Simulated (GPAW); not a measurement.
# Screening of a field by 1T-BiTeBr monolayer, part 3 of 3

How does 1T-BiTeBr monolayer screen a perpendicular field?

GPAW 26.7.0; GPAW, PAW setups; layer in a repeated cell with vacuum, relaxation of atoms and in-plane cell (the session's first sound run).

So far. Step 8 (Field on): The dipole is now 0.120 e Å, against 0.070 in the run without a field.

## (9) Field on

Level of this step: GPAW, PAW setups; slab in vacuum (GPAW).

File run.py:

```python
import json
import numpy as np
from ase import Atoms
from gpaw import GPAW, PW
from gpaw.external import ConstantElectricField

slab = Atoms(
    ['Br', 'Bi', 'Te'],
    positions=[
        [2.17039, 1.25307, 9.00000],
        [-0.00000, 0.00000, 10.81917],
        [0.00000, 2.50616, 12.56767]],
    cell=[[4.34079, -0.0, 0.0], [-2.17039, 3.75923, 0.0], [0.0, 0.0, 21.5677]],
    pbc=[True, True, False])

slab.calc = GPAW(mode=PW(400), xc='PBE', kpts={'size': (9, 9, 1), 'gamma': True},
                 occupations={'name': 'fermi-dirac', 'width': 0.05}, nbands='160%',
                 convergence={'density': 1e-05}, maxiter=200,
                 poissonsolver={'dipolelayer': 'xy'},
                 external=ConstantElectricField(0.2, [0, 0, 1]),
                 symmetry={'tolerance': 1e-3}, txt='slab.txt')
result = {}
energy = slab.get_potential_energy()
fermi = slab.calc.get_fermi_level()
v = slab.calc.get_electrostatic_potential().mean((0, 1)) - fermi
n = slab.calc.get_pseudo_density().mean((0, 1))
L = slab.cell[2, 2]
z = np.arange(len(v)) * L / len(v)
low, high = slab.positions[:, 2].min(), slab.positions[:, 2].max()
below, above = np.interp([low - 6.8, high + 6.8], z, v)
slopes = [np.interp(x, z, np.gradient(v, z)) for x in (low - 6.8, high + 6.8)]
eps = np.array([[slab.calc.get_eigenvalues(k, s) for k in range(len(slab.calc.get_ibz_k_points()))]
                for s in range(slab.calc.get_number_of_spins())]) - fermi
top, bottom = eps[eps < 0].max(), eps[eps > 0].min()
dipole = slab.get_dipole_moment()[2]
print(f'energy {energy:.4f} eV, Fermi level {fermi:.4f} eV, dipole {dipole:.5f} e A')
print(f'potential 6.8 A off the faces, from the Fermi level: lower {below:.4f} eV, upper {above:.4f} eV')
print(f'slope of the potential there: lower {slopes[0]:.5f}, upper {slopes[1]:.5f} eV/A')
print(f'nearest levels on the mesh: {top:.4f} and {bottom:.4f} eV')
print('magnetic moment', round(slab.get_magnetic_moment(), 3))
result.update(energy=energy, fermi=fermi, dipole=dipole, below=below, above=above, slopes=slopes, edges=[top, bottom],
              z=z.tolist(), v=v.tolist(), n=n.tolist(), positions=slab.positions.tolist(),
              forces=slab.get_forces(apply_constraint=False).tolist(), moments=slab.get_magnetic_moments().tolist())
json.dump(result, open('result.json', 'w'))
```

On the command line:

```
$ OMP_NUM_THREADS=1 OPENBLAS_NUM_THREADS=1 python run.py
```

The program printed:

```text
energy -10.9508 eV, Fermi level -2.4711 eV, dipole 0.17031 e A
potential 6.8 A off the faces, from the Fermi level: lower 6.2290 eV, upper 4.3404 eV
slope of the potential there: lower 0.00002, upper -0.00002 eV/A
nearest levels on the mesh: -0.8498 and 0.7366 eV
magnetic moment 0.0
```

Run time: 2.1 min. Hardware: 1 thread of Arm Neoverse V1, shared host; peak memory 0.37 GiB.

The electrostatic potential energy of an electron (without an applied field's), less the Fermi level, planar mean by z:

z (Å), electrostatic potential energy of an electron (without an applied field's), less the Fermi level, planar mean (eV) and a bar from the least value:
```
      0.0        5.3 ############################
      0.5        6.2 ##############################
      1.0        6.2 ##############################
      1.5        6.2 ##############################
      2.0        6.2 ##############################
      2.5        6.2 ##############################
      3.0        6.2 ##############################
      3.5        6.2 ##############################
      4.0        6.2 ##############################
      4.5        6.2 ##############################
      5.0        6.2 ##############################
      5.5        6.2 ##############################
      6.0        6.2 ##############################
      6.5        6.2 ##############################
      7.0        6.2 ##############################
      7.5        5.9 #############################
      8.0        4.7 ############################
      8.5       -0.4 ####################
      9.0       -7.5 ########
      9.5       -2.4 ################
     10.0       -1.5 ##################
     10.5       -9.5 #####
     11.0      -12.2 #
     11.5       -4.7 #############
     12.0       -5.5 ###########
     12.5      -12.6 
     13.0       -6.2 ##########
     13.5        1.2 ######################
     14.0        3.6 ##########################
     14.5        4.2 ###########################
     15.0        4.3 ###########################
     15.5        4.3 ###########################
     16.0        4.3 ###########################
     16.5        4.3 ###########################
     17.0        4.3 ###########################
     17.5        4.3 ###########################
     18.0        4.3 ###########################
     18.5        4.3 ###########################
     19.0        4.3 ###########################
     19.5        4.3 ###########################
     20.0        4.3 ###########################
     20.5        4.3 ###########################
     21.0        4.3 ###########################
```

The dipole is now 0.170 e Å, against 0.070 in the run without a field.

## (10) In a field

run.py, as its differences from that of step 9:

```diff
@@ -19,3 +19,3 @@
                  poissonsolver={'dipolelayer': 'xy'},
-                 external=ConstantElectricField(0.2, [0, 0, 1]),
+                 external=ConstantElectricField(0.3, [0, 0, 1]),
                  symmetry={'tolerance': 1e-3}, txt='slab.txt')
```

The program printed:

```text
energy -10.9703 eV, Fermi level -2.4553 eV, dipole 0.22020 e A
potential 6.8 A off the faces, from the Fermi level: lower 6.4854 eV, upper 4.0436 eV
slope of the potential there: lower 0.00002, upper -0.00002 eV/A
nearest levels on the mesh: -0.8475 and 0.7338 eV
magnetic moment 0.0
```

Run time: 1.9 min. Hardware: 1 thread; peak memory 0.37 GiB.

The dipole is now 0.220 e Å, against 0.070 in the run without a field.

## (11) The series

The members are put on one axis.

This step: induced dipole against applied field (GPAW 26.7.0).

Dipole along the normal against field:

| field (V/Å) | dipole along the normal (e·Å) |
| --- | --- |
| -0.200 | -0.0297 |
| -0.100 | 0.0204 |
| -0.050 | 0.0454 |
| 0.000 | 0.0702 |
| 0.050 | 0.0954 |
| 0.100 | 0.120 |
| 0.200 | 0.170 |
| 0.300 | 0.220 |

## (12) A changed run

One more run, with changed settings.

This step: GPAW, PAW setups; slab in vacuum (GPAW 26.7.0).

run.py, as its differences from that of step 10:

```diff
@@ -4,3 +4,2 @@
 from gpaw import GPAW, PW
-from gpaw.external import ConstantElectricField
 
@@ -15,7 +14,6 @@
 
-slab.calc = GPAW(mode=PW(400), xc='PBE', kpts={'size': (9, 9, 1), 'gamma': True},
+slab.calc = GPAW(mode=PW(400), xc='pbe96', kpts={'size': (9, 9, 1), 'gamma': True},
                  occupations={'name': 'fermi-dirac', 'width': 0.05}, nbands='160%',
-                 convergence={'density': 1e-05}, maxiter=200,
+                 convergence={'density': 1e-05}, maxiter=75,
                  poissonsolver={'dipolelayer': 'xy'},
-                 external=ConstantElectricField(0.3, [0, 0, 1]),
                  symmetry={'tolerance': 1e-3}, txt='slab.txt')
```

The program printed:

```text
NameError: Unknown functional: pbe96.
```

Wall time 0.79 s (1 thread); peak memory 0.1 GiB.

The program refused the input before any cycle.

The program's message: “NameError: Unknown functional: pbe96.”

The change that led to it: xc = "pbe96".

## (13) Outcome

```yaml
work_function_upper_and_lower_face_fermi_level_placed_in_the_gap_by_the_smearing: 4.938 and 5.719 eV
ionisation_energy_from_the_upper_face_highest_filled_level_on_the_mesh: 5.79 eV
electron_affinity_from_the_upper_face_lowest_empty_kohn_sham_level_on_the_mesh: 4.20 eV
dipole_along_the_normal: 0.0702 e Å
induced_dipole_per_field: 0.500 e Å per V/Å
out_of_plane_polarisability_per_area_alpha_eps_0_a: 5.54 Å
```

The field induces 0.500 e Å per V/Å, a polarisable thickness α/(ε0 A) of 5.54 Å beside 3.57 Å between the outermost nuclei. A perfect conductor would give the distance between its two image planes; a dielectric of thickness t gives t(1 - 1/ε). The two faces differ by 0.78 eV, the step that the slab's dipole makes (e p/(ε0 A) gives 0.78 eV), so the dipole layer is needed. The levels nearest the Fermi level on the mesh lie 1.60 eV apart, so the slab is gapped there: the smearing puts the Fermi level inside the gap, and from either face the ionisation energy is the work function plus 0.85 eV. Both are Kohn-Sham levels on the mesh, and semilocal gaps are too small, so the affinity tends to come out too large and the ionisation energy too small. The induced dipole is linear in the field over this range. With elements this heavy, spin-orbit coupling can move band edges by tenths of an eV. The relaxation of atoms and cell ran in a fully periodic cell without the dipole layer, so the atoms of this polar layer felt a small spurious field. The layer's cell and atoms come from the relaxation; spin-orbit coupling and temperature are left out.

[Logs are printed without paths, hosts, clocks, repeated set-up lines and the standing remarks that a program may print on its own settings, such as how far it seeks lower states.]

[Hosts, paths, dates, database ids (printed as entryN), source tags and the programs' standing remarks are cut or masked in the printed files.]
